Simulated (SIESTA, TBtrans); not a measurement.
# Transport through 13 atomic layers of ZnSe(001), Se-terminated, between Pd(100) leads (relaxed at zero bias, lead layers held), part 3 of 3

Which level of theory is enough for the transmission of 13 atomic layers of ZnSe(001), Se-terminated, between Pd(100) leads (relaxed at zero bias, lead layers held)? The current runs along the third cell vector; the first and last atoms are layers of the leads.

SIESTA 5.4.2 and TBtrans 5.4.2; PBE, numerical atomic orbitals (DZP), PseudoDojo norm-conserving files converted to PSML; other levels are named step by step (the session's first sound run).

So far, conductance (G₀): step 5 (transmission at zero bias, case PBE, DZP, periodic) 0.00216. Also open channels of the lead: step 5 3.16.

In doubt: a PseudoDojo file used here is known to give poor structures and forces (steps 6, 7), which bears on pressures, cells, forces and phonons.

**6. Self-consistent junction, 0 V, case basis SZP**

This step: PBE, numerical atomic orbitals (SZP), PseudoDojo norm-conserving files converted to PSML; periodic run of the junction (SIESTA 5.4.2).

Changed here: basis SZP. A smaller basis is cheaper as a rule and a larger one more complete; the conductance shows what that is worth. The electrode was run again at this level first.

Input file DEV.fdf:

```
SystemLabel DEV
NumberOfAtoms 39
NumberOfSpecies 3
%block ChemicalSpeciesLabel
  1 46 Pd
  2 34 Se
  3 30 Zn
%endblock ChemicalSpeciesLabel
LatticeConstant 1.0 Ang
%block LatticeVectors
  3.940000 0.000000 0.000000
  0.000000 3.940000 0.000000
  0.000000 0.000000 44.918038
%endblock LatticeVectors
AtomicCoordinatesFormat Ang
%block AtomicCoordinatesAndAtomicSpecies
  0.000000 0.000000 0.985000 1
  1.970000 1.970000 0.985000 1
  1.970000 0.000000 2.955000 1
  0.000000 1.970000 2.955000 1
  0.000000 0.000000 4.925000 1
  1.970000 1.970000 4.925000 1
  1.970000 0.000000 6.895000 1
  0.000000 1.970000 6.895000 1
  -0.000000 0.000000 8.886519 1
  1.970000 1.970000 8.824950 1
  1.970000 0.000000 10.752257 1
  0.000000 1.970000 10.915429 1
  -0.000000 -0.000000 12.601338 2
  1.970000 -0.000000 14.120191 3
  1.970000 1.970000 15.592176 2
  -0.000000 1.970000 17.062376 3
  -0.000000 0.000000 18.531033 2
  1.970000 -0.000000 20.002715 3
  1.970000 1.970000 21.474487 2
  0.000000 1.970000 22.946836 3
  0.000000 0.000000 24.416756 2
  1.970000 -0.000000 25.886268 3
  1.970000 1.970000 27.356105 2
  -0.000000 1.970000 28.827256 3
  0.000000 -0.000000 30.345772 2
  1.970000 -0.000000 32.032922 1
  0.000000 1.970000 32.195692 1
  0.000000 0.000000 34.060586 1
  1.970000 1.970000 34.123034 1
  1.970000 -0.000000 36.056996 1
  -0.000000 1.970000 36.050373 1
  0.000000 0.000000 38.023038 1
  1.970000 1.970000 38.023038 1
  1.970000 0.000000 39.993038 1
  0.000000 1.970000 39.993038 1
  0.000000 0.000000 41.963038 1
  1.970000 1.970000 41.963038 1
  1.970000 0.000000 43.933038 1
  0.000000 1.970000 43.933038 1
%endblock AtomicCoordinatesAndAtomicSpecies
XC.Functional GGA
XC.Authors PBE
PAO.BasisSize SZP
PAO.EnergyShift 0.01 Ry
PAO.SplitNorm 0.15
Mesh.Cutoff 300 Ry
ElectronicTemperature 300 K
Spin non-polarized
MaxSCFIterations 200
SCF.MustConverge true
SCF.DM.Tolerance 0.0001
SCF.H.Tolerance 0.001 eV
SCF.Mixer.Method Pulay
SCF.Mixer.Weight 0.05
SCF.Mixer.History 10
WriteMullikenPop 1
%block kgrid.MonkhorstPack
  8 0 0 0.0
  0 8 0 0.0
  0 0 2 0.0
%endblock kgrid.MonkhorstPack
%block TS.Elecs
  Left
  Right
%endblock TS.Elecs
%block TS.Elec.Left
  HS ELEC.TSHS
  DM-init bulk
  chemical-potential Left
  semi-inf-direction -A3
  electrode-position 1
  bulk true
  Eta 0.0001 eV
  Out-of-core true
  tbt.Out-of-core false
%endblock TS.Elec.Left
%block TS.Elec.Right
  HS ELEC.TSHS
  DM-init bulk
  chemical-potential Right
  semi-inf-direction +A3
  electrode-position end -1
  bulk true
  Eta 0.0001 eV
  Out-of-core true
  tbt.Out-of-core false
%endblock TS.Elec.Right
%block TS.ChemPots
  Left
  Right
%endblock TS.ChemPots
%block TS.ChemPot.Left
  mu V/2
  contour.eq
    begin
      C-Left
      T-Left
    end
%endblock TS.ChemPot.Left
%block TS.Contour.C-Left
  part circle
  from -150.0 eV + V/2 to -10 kT + V/2
  points 40
  method g-legendre
%endblock TS.Contour.C-Left
%block TS.Contour.T-Left
  part tail
  from prev to inf
  points 10
  method g-fermi
%endblock TS.Contour.T-Left
%block TS.ChemPot.Right
  mu -V/2
  contour.eq
    begin
      C-Right
      T-Right
    end
%endblock TS.ChemPot.Right
%block TS.Contour.C-Right
  part circle
  from -150.0 eV - V/2 to -10 kT - V/2
  points 40
  method g-legendre
%endblock TS.Contour.C-Right
%block TS.Contour.T-Right
  part tail
  from prev to inf
  points 10
  method g-fermi
%endblock TS.Contour.T-Right
TS.Elecs.Neglect.Principal true
TS.Contours.Eq.Pole 2.5 eV
%block TS.Contours.nEq
  neq
%endblock TS.Contours.nEq
%block TS.Contour.nEq.neq
  part line
  from -|V|/2 - 5 kT to |V|/2 + 5 kT
  delta 0.02 eV
  method mid-rule
%endblock TS.Contour.nEq.neq
Diag.ParallelOverK true
SaveElectrostaticPotential true
DM.UseSaveDM true
SolutionMethod diagon
TS.HS.Save true
```

The run is started by

```bash
$ OMP_NUM_THREADS=1 mpirun -n 4 siesta DEV.fdf > szp.scf0.out
```

Output:

```text
[...]
initatomlists: Number of atoms, orbitals, and projectors:     39   514   702
siesta: k-grid: Number of k-points = 77
Attempting to read DM from file... Failed...
InitMesh: MESH = 48 x 48 x 480 = 1105920
[...]
iscf     Eharris(eV)        E_KS(eV)     FreeEng(eV)     dDmax    Ef(eV) dHmax(eV)
[...]
scf:   54  -153025.286905  -153025.286923  -153025.436330  0.000074 -4.188633  0.004050
   scf:   55  -153025.286896  -153025.286910  -153025.436331  0.000053 -4.188676  0.001520
   scf:   56  -153025.286921  -153025.286916  -153025.436331  0.000034 -4.188658  0.001246
   scf:   57  -153025.286908  -153025.286912  -153025.436331  0.000022 -4.188664  0.000800
[...]
SCF Convergence by DM+H criterion
max |DM_out - DM_in|         :     0.0000218030
max |H_out - H_in|      (eV) :     0.0007996419
SCF cycle converged after 57 iterations
siesta:         Total = -153025.286912
siesta:         Fermi =      -4.188664
Job completed
```

Run time: 13 min. Hardware: 4 MPI ranks of Arm Neoverse V1, shared host; peak memory 1.4 GiB.

Numbers from this step:

| Item | Value |
| --- | --- |
| free energy | -153025.4363 eV |
| Fermi energy | -4.189 eV |
| orbitals | 514 |
| lead step | -0.003117 eV |

Counted from each run's Fermi level, the end layer's on-site energies lie 0.0031 eV from those of the bulk electrode, a small step on average. The largest force on an atom between the electrode layers is 0.31 eV/Å.

**7. Transmission at zero bias, case basis SZP**

This step: PBE, numerical atomic orbitals (SZP), PseudoDojo norm-conserving files converted to PSML; Hamiltonian of the periodic cell between leads' self-energies (TBtrans 5.4.2).

Input file TBT.fdf:

```
TS.Voltage 0 eV
TBT.HS DEV.TSHS
%block TBT.k
  14 0 0 0.0
  0 14 0 0.0
  0 0 1 0.0
%endblock TBT.k
%block TBT.Contour.line
  from -1.02 eV to 1.02 eV
  delta 0.04 eV
  method mid-rule
%endblock TBT.Contour.line
TBT.T.Bulk true
TBT.DOS.Gf true
TBT.T.Eig 0
TBT.Elecs.Eta 0.0001 eV
%include DEV.fdf
```

The run is started by

```bash
$ OMP_NUM_THREADS=1 mpirun -n 4 tbtrans TBT.fdf > szp.tbt0.out
```

Output:

```text
[set-up: chosen lines alone; mixer, timer, moment and ruler lines and repeats of a warning are left out throughout]
                           *  WELCOME TO TBtrans  *
reinit: Reading from file TBT.fdf
reinit: System Label: DEV
tbt: Number of transport k-points = 100
tbt: Electronic temperature (reference)             =  300.0000 K
tbt: No applied bias
tbt:           >> Electrodes <<
tbt: >> Left
tbt:   Chemical shift                               =    0.000000 eV
tbt:   Electronic temperature                       =  300.000000 K
[...]
tbt:   Electronic temperature                       =  300.000000 K
tbt:   Electrode self-energy imaginary Eta          =  0.1000E-03 eV
ts:              >> TBtrans contour <<
 Left principal cell is perfect!
 Right principal cell is perfect!
Region (23): [A]-device
  [ 9 -- 31 ]
  [ 1 -- 8 ]
  [ 9 -- 14 ]
  [ 32 -- 39 ]
  [ 25 -- 31 ]
Region (5): [TRI] device region
tbt: [memory] sum of electrode and sparse: 9.151 MB
tbt: Estimated file size of DEV.TBT.nc: 10.068 MB
[...]
Currents (ensure entire Fermi function window):
Left -> Right, V [V] / I [A]:  0.00000     V /  0.00000     A
Left -> Right, V [V] / P [W]:  0.00000     V /  0.00000     W
```

Wall time 2.7 min (4 MPI ranks); peak memory 0.21 GiB.

Numbers from this step:

```
transmission at the Fermi level : 1.16e-4
open channels of the lead       : 3.078
conductance                     : 1.35e-4 G₀
conductance per area            : 6.76e10 S/m²
```

One spin. Table of transmission by energy, zero at the Fermi level:

```
energy (eV)  transmission
     -1.000        3.3e-4
     -0.920        2.5e-4
     -0.800        1.9e-4
     -0.720        1.8e-4
     -0.600        1.6e-4
     -0.520        1.5e-4
     -0.440        1.3e-4
     -0.320        1.3e-4
     -0.240        1.6e-4
     -0.160        1.3e-4
     -0.040        1.8e-4
      0.000        1.2e-4
      0.040        1.2e-4
      0.120        3.9e-4
      0.160        9.1e-5
      0.240        8.1e-5
      0.320        9.5e-5
      0.440        1.4e-4
      0.520        7.7e-5
      0.600        8.0e-5
      0.720        9.4e-5
      0.800        1.1e-4
      0.920        1.4e-4
      1.000        1.6e-4
```

The conductance is 1.4e-4 G0, 0.063 times that of the case PBE, DZP, periodic. That is a thermal mean; T at the Fermi level itself gives 1.2e-4 G0, and T(E) is not smooth near it. Per area that is a resistance of 14.8 Ω µm².

**8. The ladder of levels**

This step: transmission of one junction over levels of basis, functional and code, with cost (SIESTA post-processed).

The levels are set side by side. They share one geometry, unless a row names other leads, so they differ by the settings that each row names.

Times from shared hosts. Ladder, by row:

```
             level  program  T at E_F, sum over listed spins  conductance (G0)  r.m.s. of T(E) from the first row  core-minutes, all zero-bias steps
PBE, DZP, periodic  TBtrans                            0.002          0.002162                                  0                              147.5
         basis SZP  TBtrans                          1.16e-4           1.35e-4                           0.006965                              62.15
```

1e-10 stands for smaller values and for energies where a level's lead has no channel. Table of transmission by energy, zero at the Fermi level:

```
energy (eV)  PBE, DZP, periodic  basis SZP
     -1.000              9.3e-4     3.3e-4
     -0.920              8.5e-4     2.5e-4
     -0.800              7.6e-4     1.9e-4
     -0.720              7.7e-4     1.8e-4
     -0.600              7.9e-4     1.6e-4
     -0.520              8.1e-4     1.5e-4
     -0.440              8.6e-4     1.3e-4
     -0.320             0.00108     1.3e-4
     -0.240             0.00132     1.6e-4
     -0.160             0.00148     1.3e-4
     -0.040             0.00194     1.8e-4
      0.000             0.00200     1.2e-4
      0.040             0.00198     1.2e-4
      0.080             0.00483     1.0e-4
      0.160             0.00225     9.1e-5
      0.240             0.00316     8.1e-5
      0.320             0.00129     9.5e-5
      0.440             0.00239     1.4e-4
      0.520             0.00347     7.7e-5
      0.600             0.00526     8.0e-5
      0.720             0.00821     9.4e-5
      0.800              0.0106     1.1e-4
      0.920              0.0196     1.4e-4
      1.000              0.0257     1.6e-4
```

**9. Outcome**

| Item | Value |
| --- | --- |
| conductance, PBE, DZP, periodic | 0.00216 G₀ |
| conductance, basis SZP | 1.4e-4 G₀ |
| largest force component left on a free atom in the relaxation shown, at its settings | 0.0756 eV/Å |

The conductance is 0.00216 G0 by PBE, DZP, periodic and spans 1.4e-4 (basis SZP) to 0.00216 G0 (PBE, DZP, periodic) over the 2 levels of the ladder counted here; side tests aren't counted. So the choice decides the result. In the case PBE, DZP, periodic the junction passes 0.068 % of what the lead's channels allow, which is tunnelling. Among rungs that give a conductance the cost spans 62 to 148 core-minutes on shared hosts, where costs within about 30 % count as alike and the number of cycles enters too; no other level comes within 10 % of the conductance by PBE, DZP, periodic. In the case PBE, DZP, periodic T(E) doesn't run one way near the Fermi level; it lies from 0.0019 to 0.0048 within 0.08 eV. The transverse mesh and the energy step were not refined, so the conductance is not shown to be converged. The barrier is strained to the lead's lattice, with one termination and registry; semilocal functionals give it too small a gap. Of the session's 8 records, 1 is not shown: repeated electrode runs and relaxations, cycles of the same form as earlier ones, some side tests of settings, or summaries that rest on unsound runs.

[Logs are printed without paths, hosts, clocks, repeated set-up lines and the standing remarks that a program may print on its own settings, such as how far it seeks lower states.]

[Hosts, paths, dates, database ids (printed as entryN), source tags and the programs' standing remarks are cut or masked in the printed files.]

[The hand estimate by Mott's formula is printed only where it lies within 25 % of the full integral.]
